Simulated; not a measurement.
Entries from a set of simulations; values are calculated unless marked as measured.

## Is NbGeB in the AlB2 type a stable metal?

The structure is hexagonal, space group P-6m2 (No. 187). Conventional cell: a = 3.568 Å, b = 3.568 Å, c = 3.468 Å, α = 90.00°, β = 90.00°, γ = 120.00°. Nearest to Nb lie 6 Ge at 2.69 Å and 6 B at 2.69 Å. B has 3 Ge at 2.06 Å and 6 Nb at 2.69 Å nearest. Ge has 3 B at 2.06 Å and 6 Nb at 2.69 Å nearest. Farther neighbours are not listed.

| Quantity | Value |
| --- | --- |
| method | DFT PBEsol, scalar-relativistic, plane waves, PAW; PAW set soft_1 |
| program | unnamed code |
| settings of one run | cutoff 420 eV, 9×9×6 k-mesh, Methfessel-Paxton occupations, smearing width 0.2 eV, 3×3×2 q-mesh, PAW set soft 1 |
| cost | 7 runs, 4.5 min in all on 4 threads of Arm Neoverse V1, shared host (the runs of this entry) |
| notes | The structure was built from a prototype and need not be the compound’s stable phase. The program’s warnings: phonon interpolation lacks quadrupole term and vibrations at or below zero. The structure is a hand-built model. The structure was built by hand as an ordered model, and its stability against other phases was not tested. |
| phonon run of the rows without a label of their own | PBEsol, q 3×3×2, k 9×9×6 |
| softest mode on the q mesh | -216 cm⁻¹ at q = (-0.333, -0.333, 0.5) |
| highest frequency, solved or plainly interpolated | 575 cm⁻¹ |

The lattice is dynamically unstable at this level: a mode at q = (-0.333, -0.333, 0.5) is imaginary, 216i cm⁻¹, so no harmonic coupling constant or resistivity is defined for this structure. These meshes are coarse, and single modes of a metal can move by tens of cm⁻¹ with the k mesh. The phonon runs are not spin-polarised.

[Hosts, paths, dates, database ids (printed as entryN), source tags and the programs' standing remarks are cut or masked in the printed files.]
